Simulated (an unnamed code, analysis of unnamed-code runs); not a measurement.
# A hop of Zn in Zn3SbN3 (Cm), charge +2

Wanted: path and barrier of a jump of Zn in Zn3SbN3 (Cm) at charge +2. The case: Zn_i hop between interstitial places, in a cell of 56 host atoms with 1 Zn put in.

Main program and level: unnamed code; plane-wave PAW DFT, PBEsol; nudged elastic band between two relaxed defect structures at fixed charge in a uniform background.

## 1. The starting structure

The cell holds 57 atoms: 25 Zn, 8 Sb and 24 N. Cell: a = 9.402 Å, b = 9.402 Å, c = 11.075 Å, α = 114.5°, β = 114.5°, γ = 88.1°. It derives from Zn3SbN3 (space group Cm). Nearest the centre at fractional (0.309, 0.393, 0.095): Zn57 at 0.94 Å, Zn16 at 2.01 Å, Zn8 at 2.02 Å, Sb11 at 2.44 Å, N20 at 2.63 Å, N12 at 2.71 Å, N7 at 2.75 Å, N21 at 2.80 Å. The cell carries charge +2.

Coordinates:

```xyz
57
Lattice="6.7597 -6.5343 0.0061 6.7597 6.5343 0.0061 -6.3964 0.0000 9.0407" Properties=species:S:1:pos:R:3 pbc="T T T"
Zn   -0.4041    0.0000    3.9840
Zn    1.6064   -1.4483    2.1727
Zn    1.6064    1.4483    2.1727
Sb    3.1510    0.0000    4.5261
N    -0.0531    1.7319    3.1623
N    -0.0531   -1.7319    3.1623
N     1.4415    0.0000    0.8548
Zn   -3.6023    0.0000    8.5043
Zn   -1.5918   -1.4483    6.6930
Zn   -1.5918    1.4483    6.6930
Sb   -0.0471    0.0000    9.0464
N    -3.2513    1.7319    7.6827
N    -3.2513   -1.7319    7.6827
N    -1.7566    0.0000    5.3751
Zn    2.9758    3.2672    3.9871
Zn    4.9862    1.8189    2.1758
Zn    4.9862    4.7155    2.1758
Sb    6.5309    3.2672    4.5292
N     3.3267    4.9991    3.1654
N     3.3267    1.5352    3.1654
N     4.8214    3.2672    0.8578
Zn   -0.2224    3.2672    8.5074
Zn    1.7880    1.8189    6.6961
Zn    1.7880    4.7155    6.6961
Sb    3.3327    3.2672    9.0495
N     0.1286    4.9991    7.6857
N     0.1286    1.5352    7.6857
N     1.6232    3.2672    5.3782
Zn    2.9758   -3.2672    3.9871
Zn    4.9862   -4.7155    2.1758
Zn    4.9862   -1.8189    2.1758
Sb    6.5309   -3.2672    4.5292
N     3.3267   -1.5352    3.1654
N     3.3267   -4.9991    3.1654
N     4.8214   -3.2672    0.8578
Zn   -0.2224   -3.2672    8.5074
Zn    1.7880   -4.7155    6.6961
Zn    1.7880   -1.8189    6.6961
Sb    3.3327   -3.2672    9.0495
N     0.1286   -1.5352    7.6857
N     0.1286   -4.9991    7.6857
N     1.6232   -3.2672    5.3782
Zn    6.3557    0.0000    3.9901
Zn    8.3661   -1.4483    2.1788
Zn    8.3661    1.4483    2.1788
Sb    9.9108    0.0000    4.5322
N     6.7066    1.7319    3.1684
N     6.7066   -1.7319    3.1684
N     8.2013    0.0000    0.8609
Zn    3.1575    0.0000    8.5105
Zn    5.1679   -1.4483    6.6992
Zn    5.1679    1.4483    6.6992
Sb    6.7126    0.0000    9.0526
N     3.5084    1.7319    7.6888
N     3.5084   -1.7319    7.6888
N     5.0031    0.0000    5.3812
Zn    3.7657    0.0000    1.5349
```

The cell's shortest repeat is 9.4 Å.

## 2. Relaxation of the start point, charge +2

The ends come first: from an unrelaxed start the top is counted from too high an energy, and the barrier comes out too low. Small random displacements break the symmetry of the ideal sites, so that the defect can distort if it gains by it. The charge of +2 is set by the electron count, and a uniform background keeps the cell neutral.

qp2.start/input.yaml

```yaml
crystal:
  lattice:
    - [6.75971426, -6.53433939, 0.00612541]
    - [6.75971426, 6.53433939, 0.00612541]
    - [-6.39637934, 0.0, 9.04065438]
  atoms:
    - { symbol: Zn, position: [0.17849326, 0.17849326, 0.44043488] }
    - { symbol: Zn, position: [0.34319894, 0.12155238, 0.24001245] }
    - { symbol: Zn, position: [0.12155238, 0.34319894, 0.24001245] }
    - { symbol: Sb, position: [0.46963901, 0.46963901, 0.50000293] }
    - { symbol: "N", position: [0.02893677, 0.29398648, 0.34957044] }
    - { symbol: "N", position: [0.29398648, 0.02893677, 0.34957044] }
    - { symbol: "N", position: [0.15126316, 0.15126316, 0.09434241] }
    - { symbol: Zn, position: [0.17849326, 0.17849326, 0.94043488] }
    - { symbol: Zn, position: [0.34319894, 0.12155238, 0.74001245] }
    - { symbol: Zn, position: [0.12155238, 0.34319894, 0.74001245] }
    - { symbol: Sb, position: [0.46963901, 0.46963901, 1.00000293] }
    - { symbol: "N", position: [0.02893677, 0.29398648, 0.84957044] }
    - { symbol: "N", position: [0.29398648, 0.02893677, 0.84957044] }
    - { symbol: "N", position: [0.15126316, 0.15126316, 0.59434241] }
    - { symbol: Zn, position: [0.17849326, 0.67849326, 0.44043488] }
    - { symbol: Zn, position: [0.34319894, 0.62155238, 0.24001245] }
    - { symbol: Zn, position: [0.12155238, 0.84319894, 0.24001245] }
    - { symbol: Sb, position: [0.46963901, 0.96963901, 0.50000293] }
    - { symbol: "N", position: [0.02893677, 0.79398648, 0.34957044] }
    - { symbol: "N", position: [0.29398648, 0.52893677, 0.34957044] }
    - { symbol: "N", position: [0.15126316, 0.65126316, 0.09434241] }
    - { symbol: Zn, position: [0.17849326, 0.67849326, 0.94043488] }
    - { symbol: Zn, position: [0.34319894, 0.62155238, 0.74001245] }
    - { symbol: Zn, position: [0.12155238, 0.84319894, 0.74001245] }
    - { symbol: Sb, position: [0.46963901, 0.96963901, 1.00000293] }
    - { symbol: "N", position: [0.02893677, 0.79398648, 0.84957044] }
    - { symbol: "N", position: [0.29398648, 0.52893677, 0.84957044] }
    - { symbol: "N", position: [0.15126316, 0.65126316, 0.59434241] }
    - { symbol: Zn, position: [0.67849326, 0.17849326, 0.44043488] }
    - { symbol: Zn, position: [0.84319894, 0.12155238, 0.24001245] }
    - { symbol: Zn, position: [0.62155238, 0.34319894, 0.24001245] }
    - { symbol: Sb, position: [0.96963901, 0.46963901, 0.50000293] }
    - { symbol: "N", position: [0.52893677, 0.29398648, 0.34957044] }
    - { symbol: "N", position: [0.79398648, 0.02893677, 0.34957044] }
    - { symbol: "N", position: [0.65126316, 0.15126316, 0.09434241] }
    - { symbol: Zn, position: [0.67849326, 0.17849326, 0.94043488] }
    - { symbol: Zn, position: [0.84319894, 0.12155238, 0.74001245] }
    - { symbol: Zn, position: [0.62155238, 0.34319894, 0.74001245] }
    - { symbol: Sb, position: [0.96963901, 0.46963901, 1.00000293] }
    - { symbol: "N", position: [0.52893677, 0.29398648, 0.84957044] }
    - { symbol: "N", position: [0.79398648, 0.02893677, 0.84957044] }
    - { symbol: "N", position: [0.65126316, 0.15126316, 0.59434241] }
    - { symbol: Zn, position: [0.67849326, 0.67849326, 0.44043488] }
    - { symbol: Zn, position: [0.84319894, 0.62155238, 0.24001245] }
    - { symbol: Zn, position: [0.62155238, 0.84319894, 0.24001245] }
    - { symbol: Sb, position: [0.96963901, 0.96963901, 0.50000293] }
    - { symbol: "N", position: [0.52893677, 0.79398648, 0.34957044] }
    - { symbol: "N", position: [0.79398648, 0.52893677, 0.34957044] }
    - { symbol: "N", position: [0.65126316, 0.65126316, 0.09434241] }
    - { symbol: Zn, position: [0.67849326, 0.67849326, 0.94043488] }
    - { symbol: Zn, position: [0.84319894, 0.62155238, 0.74001245] }
    - { symbol: Zn, position: [0.62155238, 0.84319894, 0.74001245] }
    - { symbol: Sb, position: [0.96963901, 0.96963901, 1.00000293] }
    - { symbol: "N", position: [0.52893677, 0.79398648, 0.84957044] }
    - { symbol: "N", position: [0.79398648, 0.52893677, 0.84957044] }
    - { symbol: "N", position: [0.65126316, 0.65126316, 0.59434241] }
    - { symbol: Zn, position: [0.358636, 0.358636, 0.169296] }
total_charge: 2
basis:
  ecutwfc: 420
  xc_grid: 2
hamiltonian:
  xc: pbesol
kpoints:
  mp_grid: { grid: [1, 1, 1], shift: [0.25, 0.25, 0.25] }
scf:
  occupations: { method: fixed }
  max_iter: 150
output:
  forces: true
relax:
  f_tol: 0.02
  max_steps: 70
  random_displacement: { amplitude: 0.03, seed: 146 }
```

Run with:

```
$ dft run input.yaml --threads 32 --pin off --max-ram 84787MiB --backend cuda --events-out ev --progress --plain --runs-dir out --max-vram 78GiB
```

The log of the run:

```text
[...]
Engine: dft, aarch64-unknown-linux-gnu
[...]
Pseudopotential: Zn, paw, valence charge 12, recommended cutoff 420 eV (normal), Zn.paw
Pseudopotential: Sb, paw, valence charge 15, recommended cutoff 420 eV (normal), Sb.paw
Pseudopotential: N, paw, valence charge 5, recommended cutoff 420 eV (normal), N.paw
Functional definition: PBEsol
[...]
Crystal: 57 atoms, lattice volume = 799.168 Å³
Basis set: ecut = 420 eV, 15649 PW (Γ), exchange–correlation on 128×128×150 points (8 copies of the dense FFT grid, shifted against one another)
Bands: 326, of which v1, the nominal top of the filled ones, is band 269 counted from 1 (268 counted from 0)
[...]
k-points: 1
[...]
SCF iter   2: F=—  HF=-142384.100994 eV  |F-HF|=—  |Δ(HF+E_count)|=   6.27e-1  Δρ=3.96e-3  dr2=1.91e-1  ethr=4.27e-4  ⟨swp⟩=3.0  Hψ=556  notcnv=0  defer=53
[...]
SCF 1 converged in 10 iterations: F = -142383.991315 eV  dr2 = 5.99e-7
[...]
relax step   1: F+E_penalty+E_count = -142383.99131452 eV  Δ(F+E_penalty+E_count) = +0.000e0 eV  max|allowed force component| = 2.008e0 eV/Å  Δτ_max = 0.0000 Å  (10 SCF iters, dr2 threshold 1.00e-5 eV [...]
[...]
SCF iter   1: F=—  HF=-142385.016694 eV  |F-HF|=—  |Δ(HF+E_count)|=         —  Δρ=6.92e-3  dr2=2.79e-1  ethr=5.29e-5  ⟨swp⟩=1.0  Hψ=1085  notcnv=0  defer=52
[...]
SCF iter   2: F=—  HF=-142384.955836 eV  |F-HF|=—  |Δ(HF+E_count)|=   6.09e-2  Δρ=3.22e-3  dr2=5.89e-2  ethr=5.18e-5  ⟨swp⟩=2.0  Hψ=546  notcnv=0  defer=54
[...]
SCF 2 converged in 7 iterations: F = -142384.939575 eV  dr2 = 1.05e-5
[...]
SCF 6 converged in 7 iterations: F = -142385.591768 eV  dr2 = 3.64e-8
[...]
relax step   6: F+E_penalty+E_count = -142385.59176777 eV  Δ(F+E_penalty+E_count) = -1.029e-3 eV  max|allowed force component| = 1.682e-2 eV/Å  Δτ_max = 0.0094 Å  (7 SCF iters, accepted)
SCF converged after 7 iterations
[...]
```

Elapsed: 4.8 s, on 1 × NVIDIA GB200 with 32 threads of Arm Neoverse V2, shared host; peak memory 1.3 GiB.

The steps of the relaxation:

| step | energy less that of the first step (eV) | largest force component (eV/Å) |
| --- | --- | --- |
| 1 | 0.0000 | 2.0075 |
| 2 | -0.9483 | 1.1812 |
| 3 | -1.5352 | 0.2319 |
| 4 | -1.5500 | 0.2358 |
| 5 | -1.5994 | 0.0304 |
| 6 | -1.6005 | 0.0168 |

The atoms that moved most (Å, from the sites as typed, ahead of the random displacement, the mean shift of all atoms taken out):

| atom | dx | dy | dz | length |
| --- | --- | --- | --- | --- |
| Zn8 | 0.020 | 0.000 | -0.241 | 0.242 |
| Zn16 | 0.129 | 0.197 | 0.046 | 0.240 |
| Zn31 | 0.129 | -0.197 | 0.046 | 0.240 |
| N7 | 0.207 | 0.000 | 0.011 | 0.207 |
| Zn57 | -0.130 | 0.000 | 0.106 | 0.168 |
| Zn3 | -0.103 | 0.120 | -0.038 | 0.163 |
| Zn2 | -0.103 | -0.120 | -0.037 | 0.163 |
| Sb53 | 0.134 | 0.000 | -0.027 | 0.136 |

Neighbours of Zn57 at the end:

| atom | distance (Å) |
| --- | --- |
| N33 | 2.086 |
| N20 | 2.086 |
| N7 | 2.133 |
| Zn8 | 2.554 |
| Zn31 | 2.567 |
| Zn16 | 2.567 |
| Zn2 | 2.693 |
| Zn3 | 2.693 |

Read from the output:

```
free energy                                                                                       : -142385.5918 eV
r.m.s. move of the farther half of the atoms                                                      : 0.06676 Å
largest move from the ideal geometry of this structure, a common shift of the far atoms taken out : 0.2499 Å
```

The relaxation gained 1.600 eV and ended with a largest force component of 0.017 eV/Å.

## 3. Relaxation of the end point, charge +2

The end point is relaxed in the same cell and settings, so that the two energies compare. Atoms more than 3.2 Å from the middle of the hop start where the first relaxation left them, the nearer ones on or close to their ideal places, with small random displacements.

qp2.end/input.yaml

```yaml
crystal:
  lattice:
    - [6.75971426, -6.53433939, 0.00612541]
    - [6.75971426, 6.53433939, 0.00612541]
    - [-6.39637934, 0.0, 9.04065438]
  atoms:
    - { symbol: Zn, position: [0.17610482, 0.17687692, 0.43704125] }
    - { symbol: Zn, position: [0.34202786, 0.10272351, 0.23486717] }
    - { symbol: Zn, position: [0.12155238, 0.34319894, 0.24001245] }
    - { symbol: Sb, position: [0.47181534, 0.47264581, 0.50680235] }
    - { symbol: "N", position: [0.02379287, 0.29039273, 0.34744999] }
    - { symbol: "N", position: [0.2896446, 0.02456469, 0.3474602] }
    - { symbol: "N", position: [0.15126316, 0.15126316, 0.09434241] }
    - { symbol: Zn, position: [0.17849326, 0.17849326, 0.94043488] }
    - { symbol: Zn, position: [0.34180129, 0.11680254, 0.73328015] }
    - { symbol: Zn, position: [0.11608904, 0.34251531, 0.7332868] }
    - { symbol: Sb, position: [0.46963901, 0.46963901, 1.00000293] }
    - { symbol: "N", position: [0.02893677, 0.29398648, 0.84957044] }
    - { symbol: "N", position: [0.29305984, 0.02155232, 0.84197404] }
    - { symbol: "N", position: [0.15115992, 0.15187821, 0.59166395] }
    - { symbol: Zn, position: [0.17583973, 0.67509343, 0.43282387] }
    - { symbol: Zn, position: [0.34319894, 0.62155238, 0.24001245] }
    - { symbol: Zn, position: [0.11213029, 0.84464906, 0.23670188] }
    - { symbol: Sb, position: [0.46965898, 0.9777773, 0.50506826] }
    - { symbol: "N", position: [0.02535974, 0.79209238, 0.34757761] }
    - { symbol: "N", position: [0.29398648, 0.52893677, 0.34957044] }
    - { symbol: "N", position: [0.15126316, 0.65126316, 0.09434241] }
    - { symbol: Zn, position: [0.17691571, 0.6801017, 0.93854314] }
    - { symbol: Zn, position: [0.34583254, 0.6216791, 0.74386998] }
    - { symbol: Zn, position: [0.12244421, 0.83466488, 0.731516] }
    - { symbol: Sb, position: [0.46849261, 0.97097031, 1.00003368] }
    - { symbol: "N", position: [0.02902742, 0.79491407, 0.84554455] }
    - { symbol: "N", position: [0.29092303, 0.52720008, 0.84999452] }
    - { symbol: "N", position: [0.16101487, 0.64609213, 0.58995848] }
    - { symbol: Zn, position: [0.67434929, 0.17662016, 0.43274099] }
    - { symbol: Zn, position: [0.84383945, 0.11293131, 0.23669393] }
    - { symbol: Zn, position: [0.62155238, 0.34319894, 0.24001245] }
    - { symbol: Sb, position: [0.97697864, 0.47034636, 0.50509231] }
    - { symbol: "N", position: [0.51927678, 0.29527775, 0.34018232] }
    - { symbol: "N", position: [0.79133182, 0.0260579, 0.34753865] }
    - { symbol: "N", position: [0.65540219, 0.14725086, 0.09156968] }
    - { symbol: Zn, position: [0.67946427, 0.17769835, 0.93858263] }
    - { symbol: Zn, position: [0.83394549, 0.12320962, 0.73152235] }
    - { symbol: Zn, position: [0.62089723, 0.34659125, 0.74381061] }
    - { symbol: Sb, position: [0.96963901, 0.46963901, 1.00000293] }
    - { symbol: "N", position: [0.5265087, 0.29161938, 0.84995509] }
    - { symbol: "N", position: [0.79422552, 0.02978237, 0.84555196] }
    - { symbol: "N", position: [0.64541078, 0.16179168, 0.58992328] }
    - { symbol: Zn, position: [0.68157218, 0.68231308, 0.44671592] }
    - { symbol: Zn, position: [0.84111807, 0.62116688, 0.2429504] }
    - { symbol: Zn, position: [0.62042775, 0.8418245, 0.24293432] }
    - { symbol: Sb, position: [0.96973089, 0.97047271, 0.50015749] }
    - { symbol: "N", position: [0.53293868, 0.80062942, 0.35943029] }
    - { symbol: "N", position: [0.79989788, 0.53369407, 0.35945452] }
    - { symbol: "N", position: [0.64785326, 0.64855975, 0.09875933] }
    - { symbol: Zn, position: [0.67758372, 0.67838566, 0.94688802] }
    - { symbol: Zn, position: [0.84236693, 0.62512014, 0.74612164] }
    - { symbol: Zn, position: [0.62430366, 0.84318827, 0.74614351] }
    - { symbol: Sb, position: [0.977302, 0.97801535, 0.99599988] }
    - { symbol: "N", position: [0.53067817, 0.79335038, 0.85495562] }
    - { symbol: "N", position: [0.79252968, 0.5314657, 0.85492487] }
    - { symbol: "N", position: [0.65170215, 0.65253859, 0.59762362] }
    - { symbol: Zn, position: [0.2596, 0.4277, 0.0217] }
total_charge: 2
basis:
  ecutwfc: 420
  xc_grid: 2
hamiltonian:
  xc: pbesol
kpoints:
  mp_grid: { grid: [1, 1, 1], shift: [0.25, 0.25, 0.25] }
scf:
  occupations: { method: fixed }
  max_iter: 150
output:
  forces: true
relax:
  f_tol: 0.02
  max_steps: 70
  random_displacement: { amplitude: 0.01, seed: 146 }
```

The log of the run:

```text
[...]
Crystal: 57 atoms, lattice volume = 799.168 Å³
Basis set: ecut = 420 eV, 15649 PW (Γ), exchange–correlation on 128×128×150 points (8 copies of the dense FFT grid, shifted against one another)
Bands: 326, of which v1, the nominal top of the filled ones, is band 269 counted from 1 (268 counted from 0)
[...]
k-points: 1
[...]
SCF iter   2: F=—  HF=-142381.976295 eV  |F-HF|=—  |Δ(HF+E_count)|=   6.11e-1  Δρ=3.90e-3  dr2=1.80e-1  ethr=4.21e-4  ⟨swp⟩=2.0  Hψ=550  notcnv=0  defer=55
[...]
SCF 1 converged in 9 iterations: F = -142381.871427 eV  dr2 = 9.99e-6
[...]
relax step   1: F+E_penalty+E_count = -142381.87142660 eV  Δ(F+E_penalty+E_count) = +0.000e0 eV  max|allowed force component| = 5.482e0 eV/Å  Δτ_max = 0.0000 Å  (9 SCF iters, dr2 threshold 1.00e-5 eV, [...]
[...]
SCF 7 converged in 6 iterations: F = -142384.722217 eV  dr2 = 1.78e-8
relax step   7: F+E_penalty+E_count = -142384.72221745 eV  Δ(F+E_penalty+E_count) = -1.610e-4 eV  max|allowed force component| = 3.646e-3 eV/Å  Δτ_max = 0.0041 Å  (6 SCF iters, accepted)
SCF converged after 6 iterations
[...]
```

Run time: 4.3 s. Hardware: 1 × NVIDIA GB200 with 32 threads; peak memory 1.3 GiB; 17 s of CPU time.

The steps of the relaxation:

| step | energy less that of the first step (eV) | largest force component (eV/Å) |
| --- | --- | --- |
| 1 | 0.0000 | 5.4815 |
| 2 | -2.0492 | 1.9872 |
| 3 | -2.7710 | 0.5064 |
| 4 | -2.8121 | 0.2730 |
| 5 | -2.8499 | 0.0347 |
| 6 | -2.8506 | 0.0211 |
| 7 | -2.8508 | 0.0036 |

The atoms that moved most (Å, from the sites as typed, ahead of the random displacement):

| atom | dx | dy | dz | length |
| --- | --- | --- | --- | --- |
| Zn16 | 0.013 | 0.089 | 0.381 | 0.392 |
| Zn8 | -0.229 | -0.124 | -0.104 | 0.280 |
| Sb11 | 0.188 | -0.054 | -0.140 | 0.241 |
| Sb39 | -0.120 | 0.170 | 0.028 | 0.210 |
| Sb53 | -0.195 | -0.002 | 0.048 | 0.201 |
| Zn57 | -0.095 | 0.104 | 0.121 | 0.186 |
| N42 | 0.069 | -0.146 | 0.077 | 0.179 |
| Zn17 | 0.051 | -0.141 | 0.096 | 0.178 |

Neighbours of Zn57 at the end:

| atom | distance (Å) |
| --- | --- |
| N12 | 2.041 |
| N21 | 2.058 |
| Zn16 | 2.417 |
| Zn8 | 2.468 |
| Sb11 | 2.511 |
| Sb39 | 2.742 |
| N27 | 2.760 |
| Zn10 | 2.811 |
| Zn22 | 2.862 |

Read from the output:

- free energy: -142384.7222 eV
- r.m.s. move of the farther half of the atoms: 0.06128 Å
- largest move from the ideal geometry of this structure, a common shift of the far atoms taken out: 0.4057 Å

The relaxation gained 2.851 eV and ended with a largest force component of 0.0037 eV/Å. The end lies 0.870 eV above the start.

(Continued in part 2 of 3.)

[Logs are printed without paths, hosts, clocks, repeated set-up lines and the standing remarks that a program may print on its own settings, such as how far it seeks lower states.]

[Hosts, paths, dates, database ids (printed as entryN), source tags and the programs' standing remarks are cut or masked in the printed files.]
